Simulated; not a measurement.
# Bands, cutoff and cost in G0W0 for P (puckered monolayer)

How do accuracy and time trade against each other in G0W0 on P (puckered monolayer)?

Program: an electronic-structure code. Level of theory: G0W0 on PBEsol, plane waves, PAW. Results are calculated unless marked as measured.

**1. Starting point**

The cell holds 4 atoms: 4 P. Its edges and angles: a = 4.444 Å, b = 3.283 Å, c = 27.400 Å, α = 90.0°, β = 90.0°, γ = 90.0°. Vacuum lies along c.

The structure was relaxed with PBEsol. The runs that relaxed it are not among those shown. The default PAW set here is soft_2. Its files were made with PBE. The Coulomb interaction is cut off across the vacuum.

**2. 172 empty bands, screening to 33 eV**

Now the one-shot GW correction: screening in the RPA, then the self-energy of the levels asked for.

Input file input.yaml:

```yaml
crystal:
  lattice:
    - [4.44437393, 0.0, 0.0]
    - [0.0, 3.2826980345, 0.0]
    - [0.0, 0.0, 27.4]
  atoms:
    - { symbol: P, position: [0.0828742293, 0.0, 0.538556083] }
    - { symbol: P, position: [0.4171257707, 0.5, 0.538556083] }
    - { symbol: P, position: [0.5828742293, 0.5, 0.461443917] }
    - { symbol: P, position: [0.9171257707, 0.0, 0.461443917] }
  periodic: [true, true, false]
kpoints:
  mp_grid: { grid: [6, 8, 1] }
hamiltonian:
  xc: pbesol
scf:
  occupations: { method: fixed }
gw:
  n_empty_bands: 172
  ecut_chi: 33.0
  qp_bands: [v2, c2]
  qp_kpoints: band_edges
  screening: { model: contour_deformation }
```

On the command line:

```sh
$ dft run input.yaml --threads 2 --pin off --max-ram 92160MiB --backend cuda --events-out ev --progress --plain --runs-dir out --devices 1 --max-vram 13GiB  # rebuilt from the run's record
```

Numbers of over 12 decimals in the logs are rounded to 6 here.

Output:

```text
GPUs: using 1 of 1 available (devices: 1).
Engine: dft, x86_64-unknown-linux-gnu
Pseudopotentials: kind: paw
Pseudopotential: P, paw, valence charge 5, recommended cutoff 420 eV (normal), P.paw
Functional definition: PBEsol
  exchange = pbesol_x
  correlation = pbesol_c
device memory: the entry about to start is reckoned to put 1.5 GiB on a device that reports 60.8 GiB free (of which the cap on the GPU budget leaves the run 13.0 GiB)
GPU FFT provider: cuFFT
GPU libraries: cuBLAS 13.8.2, cuFFT 12.4.0, cuSOLVER 12.3.4
Crystal: 4 atoms, lattice volume = 399.753 Å³
Basis set: ecut = 420 eV, 7855 PW (Γ)
Bands: 14, of which v1, the nominal top of the filled ones, is band 10 counted from 1 (9 counted from 0)
Symmetry: 8 space group operations
Space group: Pmna (ITA 53), of the structure as read, at distance tolerance 7.4e-5 Å
k-points: 20 of 48
Non-local potential: P, projectors of the file, l = 0: 2, l = 1: 2, l = 2: 2
PAW form: soft (Blöchl's): semilocal exchange-correlation on the pseudo side does not see the compensation charge
PAW frozen core: P, regenerated for the run's functional, and the local potential with it (the file was generated under x = pbe(κ = 0.804, μ = 0.219515), c = pbe(β = 0.066725))
PAW one-centre angular grid: P, 110 points (default); XC on 64 Gauss nodes
Initial density: superposition of atomic densities (neutral atoms: chi_scale 0, normalization atom), corrected by the library's trained network
Initial wavefunctions: pseudopotential atomic-orbital guess
GPU buffer pool allocated for 138240 grid points (all kernels)
GPU transforms: local potential and band sums: pruned to the plane-wave sphere, on 30×24×192
Functional: x = pbesol(κ = 0.804, μ = 0.123457), c = pbesol(β = 0.046)
SCF iter   1: F=—  HF=-2959.927250 eV  |F-HF|=—  |Δ(HF+E_count)|=         —  Δρ=1.53e-3  dr2=1.08e-2  ethr=1.77e-3  ⟨swp⟩=7.4  Hψ=2114  notcnv=0  defer=38
preconditioner: auto → Resta (q_TF=auto, 1.656 Å⁻¹)  ε∞=1.9  [insulator: Δε(μ)=0.696 eV  Ē_g=8.836 eV  n_scr=28 (ndim 8)  ℏωp=8.3 eV  f_vac=0.757  ε∞_Penn≈1.9  vacuum switching on, ρ_ref=5.7e-3 e/Å³]
SCF iter   2: F=—  HF=-2959.925972 eV  |F-HF|=—  |Δ(HF+E_count)|=   1.28e-3  Δρ=6.66e-4  dr2=1.63e-3  ethr=5.38e-5  ⟨swp⟩=3.6  Hψ=889  notcnv=0  defer=40
SCF iter   3: F=—  HF=-2959.926050 eV  |F-HF|=—  |Δ(HF+E_count)|=   7.77e-5  Δρ=1.25e-4  dr2=6.21e-5  ethr=8.15e-6  ⟨swp⟩=2.9  Hψ=613  notcnv=0  defer=40
SCF iter   4: F=—  HF=-2959.926082 eV  |F-HF|=—  |Δ(HF+E_count)|=   3.23e-5  Δρ=3.46e-5  dr2=6.17e-6  ethr=3.11e-7  ⟨swp⟩=3.0  Hψ=582  notcnv=0  defer=40
SCF iter   5: F=—  HF=-2959.926086 eV  |F-HF|=—  |Δ(HF+E_count)|=   3.82e-6  Δρ=1.07e-5  dr2=3.85e-7  ethr=3.08e-8  ⟨swp⟩=3.2  Hψ=618  notcnv=0  defer=40
SCF iter   6: F=-2959.926086 eV  HF=-2959.926086 eV  |F-HF|=2.10e-8  |Δ(HF+E_count)|=   5.52e-7  Δρ=1.69e-6  dr2=1.15e-8  ethr=5.00e-10  ⟨swp⟩=10.9  Hψ=1809  notcnv=0
SCF 1 converged in 6 iterations: F = -2959.926086 eV  dr2 = 1.15e-8
  greatest PAW one-centre occupation: 0.807 electrons in one spin orbital (limit 2), on the P atom at site 1 (counted from 0), in its partial waves of l = 0
device memory: the entry about to start is reckoned to put 1.5 GiB (of the 1.7 GiB reckoned in all, the device holds 0.2 GiB already) on a device that reports 60.5 GiB free (of which the cap on the GPU budget leaves the run 12.8 GiB)
NSCF: frozen V_eff on 20 k-points, pencils in batches of 32, up to order 56
the band table was solved once the SCF had ended and its energy, with any forces and stress, was formed, with the checks that follow a solve (2667 applications of the Hamiltonian). They found nothing against the state; the energy, forces and stress were not computed again (output.eigenvalues in the input reference)
device memory: the entry about to start is reckoned to put 3.4 GiB on a device that reports 60.6 GiB free (of which the cap on the GPU budget leaves the run 13.0 GiB)
NSCF: frozen V_eff on 20 k-points
G₀W₀ screening: q 1/20
[... further progress lines ...]
SCF converged after 6 iterations
Free energy (F): -2959.926086 eV
Harris-Foulkes:  -2959.926086 eV  (|F-HF|=2.10e-8)
Internal energy: -2959.926086 eV  (E = F + TS)
E sigma→0 (E₀):  -2959.926086 eV
Fermi energy:    -4.952811 eV
--- Per-component energies (eV) ---
  E_band       = -223.903233
  E_kinetic    = 280.202357
  E_local      = -13820.890919  (includes V_loc(G=0)·N_el)
  E_nonlocal   = 136.514971
  E_hartree    = 6726.070013
  E_xc         = -242.925596
  E_vxc        = -241.262184  (∫ρ·V_xc dr)
  E_paw        = -2216.508540  (= ΣΔE_a)
  E_vpaw       = -30.612788  (= ΣTr[D̂ρ^β])
  E_aug_tail   = 0.000012  (compensation charges beyond the density's cutoff)
  E_ewald      = 6177.427232
  E_core_change = 0.184384  (= ΣΔE_core)
  E_smearing   = -0.000000  (= −TS)
  E_closure    = -0.000000  (closes the sum)
  Σ components = -2959.926086   (vs F -2959.926086, Δ=0.00e0)
--- Band table (eV; the first three rows and the last of 20) ---
  k-point 0: bands = [... 6 lower, -8.4231, -6.8569, -6.7010, -4.9528, -4.2425, -3.4640, -2.2584, -1.5093]
  k-point 1: bands = [... 6 lower, -9.3344, -7.5661, -6.7632, -4.9936, -4.0607, -2.4823, -2.0221, -1.0070]
  k-point 2: bands = [... 6 lower, -9.0858, -7.9530, -6.6601, -5.4049, -3.7959, -3.5290, -1.7525, -1.3624]
  k-point 19: bands = [... 6 lower, -9.8504, -9.8504, -6.2393, -6.2393, -2.5980, -2.5980, -0.7758, -0.7758]
--- G₀W₀: contour deformation, 6 samples at zero and on the imaginary axis and 1 off it, 48 q-points, 172 empty bands' worth ---
  eigenvalues of the whole cell's RPA ε∞ on this k-mesh (on a slab, of 1 + 4πα/V) = 1.1592, 3.3702, 6.8821; static W/v taken at q = 0 is 0.429597
  gw.qp_kpoints: band_edges: 11 of 20 stored k-points solved, in 1 pass; an edge of the gap read off the rows below is read off those points alone
    valence top: of the k-points left out ik 11 came nearest to being solved in a further pass, in band 10 (counted from 1, as in the quasiparticle table): it holds the edge there only if its correction is more favourable than any solved in that band by at least 0.651 eV; those differ by 0.152 eV
    conduction bottom: of the k-points left out ik 8 came nearest to being solved in a further pass, in band 11 (counted from 1, as in the quasiparticle table): it holds the edge there only if its correction is more favourable than any solved in that band by at least 0.707 eV; those differ by 0.600 eV
  `?` marks the rows in doubt; gw_qp.tsv's column doubts and the gw_qp event give each row's grounds
    ik  band        ε_KS         Σx   Σc(E_QP)       V_xc       Z   E_QP_lin       E_QP  E_QP is
     0     9     -6.7010   -16.9232     1.9616   -15.0492  0.6916    -6.6140    -6.6133  root
     0    10     -4.9528   -14.9807     1.3300   -13.6798  0.6931    -4.9238    -4.9236  root
     0    11     -4.2425    -7.7764    -3.0228   -11.3790  0.7035    -3.5741    -3.6627  root ?
     0    12     -3.4640    -8.0159    -3.7131   -12.5302  0.7025    -2.5764    -2.6628  root ?
     1     9     -6.7632   -14.7911     2.1938   -12.4284  0.6621    -6.9353    -6.9321  root
     1    10     -4.9936   -15.4297     1.4592   -13.9978  0.6915    -4.9665    -4.9664  root
     1    11     -4.0607    -7.7268    -3.1131   -11.4381  0.7025    -3.3762    -3.4625  root ?
     1    12     -2.4823    -8.6962    -3.9432   -13.4983  0.6812    -1.5396    -1.6234  root ?
     2     9     -6.6601   -15.2349     2.1815   -12.9170  0.6700    -6.7984    -6.7964  root
     2    10     -5.4049   -15.5898     1.6270   -13.9686  0.6868    -5.3992    -5.3992  root
     2    11     -3.7959    -8.1976    -3.5275   -12.3836  0.7016    -2.9842    -3.1375  root ?
     2    12     -3.5290    -7.6432    -3.3950   -11.6613  0.6981    -2.7993    -2.9058  root ?
     3     9     -6.9980   -15.3171     2.1431   -13.0748  0.6631    -7.0982    -7.0972  root
     3    10     -6.2267   -15.4267     1.8837   -13.4969  0.6745    -6.2731    -6.2729  root
     3    11     -3.9691    -7.9422    -3.2216   -11.7780  0.7042    -3.2545    -3.3548  root ?
     3    12     -3.2860    -7.2364    -3.7845   -11.6688  0.7004    -2.4996    -2.6381  root ?
     4     9     -7.0083   -15.1961     2.1262   -12.9798  0.6572    -7.0991    -7.0983  root
     4    10     -7.0083   -15.1961     2.1262   -12.9798  0.6572    -7.0991    -7.0983  root
     4    11     -3.7548    -7.9937    -3.6181   -12.2644  0.7010    -2.9587    -3.1022  root ?
     4    12     -3.7548    -7.9937    -3.6181   -12.2644  0.7010    -2.9587    -3.1022  root ?
     5     9     -6.1147   -15.2749     1.8892   -13.3010  0.6773    -6.2001    -6.1994  root
     5    10     -5.8427   -14.6626     1.5022   -13.1423  0.6792    -5.8609    -5.8608  root
     5    11     -3.4722    -7.8409    -3.0318   -11.4447  0.6963    -2.8269    -2.9003  root
     5    12     -3.3425    -7.7872    -3.8089   -12.4147  0.7028    -2.4401    -2.5239  root ?
     9     9     -6.5097   -15.5109     2.1009   -13.3124  0.6711    -6.6084    -6.6073  root
     9    10     -6.5097   -15.5109     2.1009   -13.3124  0.6711    -6.6084    -6.6073  root
     9    11     -3.7844    -7.6414    -3.5633   -11.8469  0.7036    -3.0126    -3.1422  root ?
     9    12     -3.7844    -7.6414    -3.5633   -11.8469  0.7036    -3.0126    -3.1422  root ?
    10     9     -6.9915   -15.2942     2.2809   -12.9198  0.6451    -7.0860    -7.0849  root
    10    10     -5.2357   -15.7873     1.6049   -14.2186  0.6941    -5.1996    -5.1994  root
    10    11     -3.0635    -8.0399    -3.7131   -12.5426  0.6980    -2.1879    -2.2738  root ?
    10    12     -3.0518    -9.4113    -3.4642   -14.1107  0.7003    -2.0578    -1.8166  root ?
    13     9     -6.8757   -15.0894     2.2503   -12.6931  0.6603    -7.0239    -7.0216  root
    13    10     -6.0572   -15.4910     1.9801   -13.4287  0.6779    -6.1400    -6.1393  root
    13    11     -3.1754    -7.9290    -3.6878   -12.2732  0.6968    -2.3685    -2.5191  root ?
    13    12     -2.3768    -7.4227    -3.9101   -11.9959  0.6854    -1.5530    -1.7137  root ?
    16     9     -5.8728   -15.9294     1.8208   -14.1274  0.6864    -5.8541    -5.8540  root
    16    10     -5.8728   -15.9294     1.8208   -14.1274  0.6864    -5.8541    -5.8540  root
    16    11     -2.2329    -8.7450    -3.7473   -13.6637  0.6833    -1.2604    -1.0615  root ?
    16    12     -2.2329    -8.7450    -3.7473   -13.6637  0.6833    -1.2604    -1.0615  root ?
    19     9     -6.2393   -15.4447     2.0947   -13.2344  0.6736    -6.3562    -6.3549  root
    19    10     -6.2393   -15.4447     2.0947   -13.2344  0.6736    -6.3562    -6.3549  root
    19    11     -2.5980    -7.4271    -3.8128   -11.9006  0.6924    -1.7811    -1.9373  root ?
    19    12     -2.5980    -7.4271    -3.8128   -11.9006  0.6924    -1.7811    -1.9373  root ?
```

Run time: 21 s. Hardware: 1 × NVIDIA H100 80GB HBM3 (shared by 6 runs) with 2 threads of AMD EPYC 7R13 (Zen 3), shared host; peak memory 1.7 GiB.

Reading the cycles: dr2 is the Hartree energy of the density residual (eV), the measure of convergence; HF is the Harris–Foulkes estimate of the energy, which meets the free energy F at convergence.

This step gave:

```
bands summed                                 : 182
plane waves in the screening matrix          : 183
q-points in the mesh                         : 48
G0W0 gap on the mesh                         : 1.261 eV
k of the valence top                         : 0, 0, 0
k of the conduction bottom                   : 0, 0, 0
starting gap on the mesh                     : 0.7103 eV
Z at the valence top                         : 0.6931
Z at the conduction bottom                   : 0.7035
least direct G0W0 gap on the computed points : 1.261 eV
```

The gap on the mesh goes from 0.71 eV to 1.26 eV, a correction of +0.55 eV. The program marks an edge row as in doubt. Between the two edge states, bare exchange in place of the xc potential would open the gap by 4.90 eV, and correlation takes back 4.35 eV.

**3. 486 empty bands, screening to 66 eV**

Bands and screening cutoff are moved together, since each hides the error of the other.

input.yaml, as its differences from that of step 2:

```diff
@@ -18,4 +18,4 @@
 gw:
-  n_empty_bands: 172
-  ecut_chi: 33.0
+  n_empty_bands: 486
+  ecut_chi: 66.0
   qp_bands: [v2, c2]
```

Output:

```text
GPUs: using 1 of 1 available (devices: 1).
[...]
GPU FFT provider: cuFFT
GPU libraries: cuBLAS 13.8.2, cuFFT 12.4.0, cuSOLVER 12.3.4
Crystal: 4 atoms, lattice volume = 399.753 Å³
Basis set: ecut = 420 eV, 7855 PW (Γ)
Bands: 14, of which v1, the nominal top of the filled ones, is band 10 counted from 1 (9 counted from 0)
Symmetry: 8 space group operations
[...]
k-points: 20 of 48
[...]
GPU buffer pool allocated for 138240 grid points (all kernels)
[...]
SCF iter   1: F=—  HF=-2959.927250 eV  |F-HF|=—  |Δ(HF+E_count)|=         —  Δρ=1.53e-3  dr2=1.08e-2  ethr=1.77e-3  ⟨swp⟩=7.4  Hψ=2114  notcnv=0  defer=38
[...]
SCF iter   6: F=-2959.926086 eV  HF=-2959.926086 eV  |F-HF|=2.10e-8  |Δ(HF+E_count)|=   5.52e-7  Δρ=1.69e-6  dr2=1.15e-8  ethr=5.00e-10  ⟨swp⟩=10.9  Hψ=1809  notcnv=0
SCF 1 converged in 6 iterations: F = -2959.926086 eV  dr2 = 1.15e-8
[...]
NSCF: frozen V_eff on 20 k-points, pencils in batches of 32, up to order 56
[...]
NSCF: frozen V_eff on 20 k-points
G₀W₀ screening: q 1/20
[... further progress lines ...]
SCF converged after 6 iterations
Free energy (F): -2959.926086 eV
[...]
Internal energy: -2959.926086 eV  (E = F + TS)
E sigma→0 (E₀):  -2959.926086 eV
Fermi energy:    -4.952811 eV
[...]
--- Band table (eV; the first three rows and the last of 20) ---
  k-point 0: bands = [... 6 lower, -8.4231, -6.8569, -6.7010, -4.9528, -4.2425, -3.4640, -2.2584, -1.5093]
  k-point 1: bands = [... 6 lower, -9.3344, -7.5661, -6.7632, -4.9936, -4.0607, -2.4823, -2.0221, -1.0070]
  k-point 2: bands = [... 6 lower, -9.0858, -7.9530, -6.6601, -5.4049, -3.7959, -3.5290, -1.7525, -1.3624]
  k-point 19: bands = [... 6 lower, -9.8504, -9.8504, -6.2393, -6.2393, -2.5980, -2.5980, -0.7758, -0.7758]
[...]
0     9     -6.7010   -16.9232     1.6152   -15.0492  0.6841    -6.9675    -6.9597  root
     0    10     -4.9528   -14.9807     0.9998   -13.6798  0.6846    -5.2645    -5.2539  root
     0    11     -4.2425    -7.7764    -3.1734   -11.3790  0.6977    -3.7859    -3.8133  root
     0    12     -3.4640    -8.0159    -3.9666   -12.5302  0.6965    -2.8572    -2.9162  root
     1     9     -6.7632   -14.7911     1.9575   -12.4284  0.6565    -7.1948    -7.1685  root
     1    10     -4.9936   -15.4297     1.1255   -13.9978  0.6825    -5.3113    -5.3001  root
     1    11     -4.0607    -7.7268    -3.2712   -11.4381  0.6967    -3.5920    -3.6207  root
     1    12     -2.4823    -8.6962    -4.2371   -13.4983  0.6741    -1.8495    -1.9172  root
[...]
10    12     -3.0518    -9.4113    -4.0901   -14.1107  0.6927    -2.3521    -2.4425  root ?
[...]
19     9     -6.2393   -15.4447     1.8226   -13.2344  0.6654    -6.6486    -6.6270  root
    19    10     -6.2393   -15.4447     1.8226   -13.2344  0.6654    -6.6486    -6.6270  root
    19    11     -2.5980    -7.4271    -3.9656   -11.9006  0.6865    -2.0428    -2.0901  root
    19    12     -2.5980    -7.4271    -3.9656   -11.9006  0.6865    -2.0428    -2.0901  root
```

The job ended after 35 s (1 × NVIDIA H100 80GB HBM3 (shared by 6 runs) with 2 threads; peak memory 3.1 GiB).

Numbers from this step:

- bands summed: 496
- plane waves in the screening matrix: 485
- q-points in the mesh: 48
- G0W0 gap on the mesh: 1.441 eV
- k of the valence top: 0, 0, 0
- k of the conduction bottom: 0, 0, 0
- starting gap on the mesh: 0.7103 eV
- Z at the valence top: 0.6846
- Z at the conduction bottom: 0.6977
- least direct G0W0 gap on the computed points: 1.441 eV

Against the run with 6×8×1 mesh, 172 empty bands, screening to 33 eV, the gap moves by +0.18 eV.

**4. 1047 empty bands, screening to 110 eV**

input.yaml, as its differences from that of step 3:

```diff
@@ -17,5 +17,6 @@
   occupations: { method: fixed }
+  convergence: { dr2_threshold: 1.0e-10 }
 gw:
-  n_empty_bands: 486
-  ecut_chi: 66.0
+  n_empty_bands: 1047
+  ecut_chi: 110.0
   qp_bands: [v2, c2]
```

Output:

```text
GPUs: using 1 of 1 available (devices: 1).
[...]
GPU FFT provider: cuFFT
GPU libraries: cuBLAS 13.8.2, cuFFT 12.4.0, cuSOLVER 12.3.4
Crystal: 4 atoms, lattice volume = 399.753 Å³
Basis set: ecut = 420 eV, 7855 PW (Γ)
Bands: 14, of which v1, the nominal top of the filled ones, is band 10 counted from 1 (9 counted from 0)
Symmetry: 8 space group operations
[...]
k-points: 20 of 48
[...]
1    12     -2.4824    -8.6962    -4.3771   -13.4982  0.6716    -2.0294    -2.0575  root
[...]
19     9     -6.2394   -15.4447     1.6619   -13.2344  0.6629    -6.8480    -6.7878  root
    19    10     -6.2394   -15.4447     1.6619   -13.2344  0.6629    -6.8480    -6.7878  root
    19    11     -2.5982    -7.4271    -4.0877   -11.9005  0.6845    -2.1905    -2.2124  root
    19    12     -2.5982    -7.4271    -4.0877   -11.9005  0.6845    -2.1905    -2.2124  root
[key lines of the parts left out:]
SCF converged after 8 iterations
Free energy (F): -2959.926086 eV
Fermi energy:    -4.952978 eV
```

Run time: 99 s. Hardware: 1 × NVIDIA H100 80GB HBM3 (shared by 6 runs) with 2 threads; peak memory 7 GiB.

This step gave:

```yaml
bands_summed: 1057
plane_waves_in_the_screening_matrix: 1045
g0w0_gap_on_the_mesh: 1.515 eV
k_of_the_valence_top: 0, 0, 0
k_of_the_conduction_bottom: 0, 0, 0
starting_gap_on_the_mesh: 0.7103 eV
least_direct_g0w0_gap_on_the_computed_points: 1.515 eV
```

Against the run with 6×8×1 mesh, 486 empty bands, screening to 66 eV, the gap moves by +0.07 eV.

**5. 1923 empty bands, screening to 165 eV**

input.yaml, as its differences from that of step 4:

```diff
@@ -17,6 +17,5 @@
   occupations: { method: fixed }
-  convergence: { dr2_threshold: 1.0e-10 }
 gw:
-  n_empty_bands: 1047
-  ecut_chi: 110.0
+  n_empty_bands: 1923
+  ecut_chi: 165.0
   qp_bands: [v2, c2]
```

Output:

```text
GPUs: using 1 of 1 available (devices: 1).
[...]
GPU FFT provider: cuFFT
GPU libraries: cuBLAS 13.8.2, cuFFT 12.4.0, cuSOLVER 12.3.4
Crystal: 4 atoms, lattice volume = 399.753 Å³
Basis set: ecut = 420 eV, 7855 PW (Γ)
Bands: 14, of which v1, the nominal top of the filled ones, is band 10 counted from 1 (9 counted from 0)
Symmetry: 8 space group operations
[...]
k-points: 20 of 48
[...]
16    12     -2.2329    -8.7450    -4.5525   -13.6637  0.6717    -1.8492    -1.8667  root
    19     9     -6.2393   -15.4447     1.5975   -13.2344  0.6620    -6.9449    -6.8520  root ?
    19    10     -6.2393   -15.4447     1.5975   -13.2344  0.6620    -6.9449    -6.8520  root ?
    19    11     -2.5980    -7.4271    -4.1593   -11.9006  0.6839    -2.2706    -2.2838  root
    19    12     -2.5980    -7.4271    -4.1593   -11.9006  0.6839    -2.2706    -2.2838  root
[key lines of the parts left out:]
SCF converged after 6 iterations
Free energy (F): -2959.926086 eV
Fermi energy:    -4.952811 eV
```

Run time: 7.2 min. Hardware: 1 × NVIDIA H100 80GB HBM3 (shared by 6 runs) with 2 threads; peak memory 17 GiB.

Numbers from this step:

* bands summed: 1933
* plane waves in the screening matrix: 1955
* G0W0 gap on the mesh: 1.527 eV
* k of the valence top: 0, 0, 0
* k of the conduction bottom: 0, 0, 0
* starting gap on the mesh: 0.7103 eV
* least direct G0W0 gap on the computed points: 1.527 eV

Against the run with 6×8×1 mesh, 1047 empty bands, screening to 110 eV, the gap moves by +0.012 eV.

(Part 1 of 2 ends here.)

[Paths, hosts, dates, memory and timing lines, banners, echoed tables and standing remarks are left out of the program output.]

[Logs are printed without paths, hosts, clocks, repeated set-up lines and the standing remarks that a program may print on its own settings, such as how far it seeks lower states.]

[Runs of the session that timed out or met a known fault of the program may be left out.]

[Cells called generated may have been cut or substituted from an entry of the Crystallography Open Database or the Materials Project.]

[Hosts, paths, dates, database ids (printed as entryN), source tags and the programs' standing remarks are cut or masked in the printed files.]
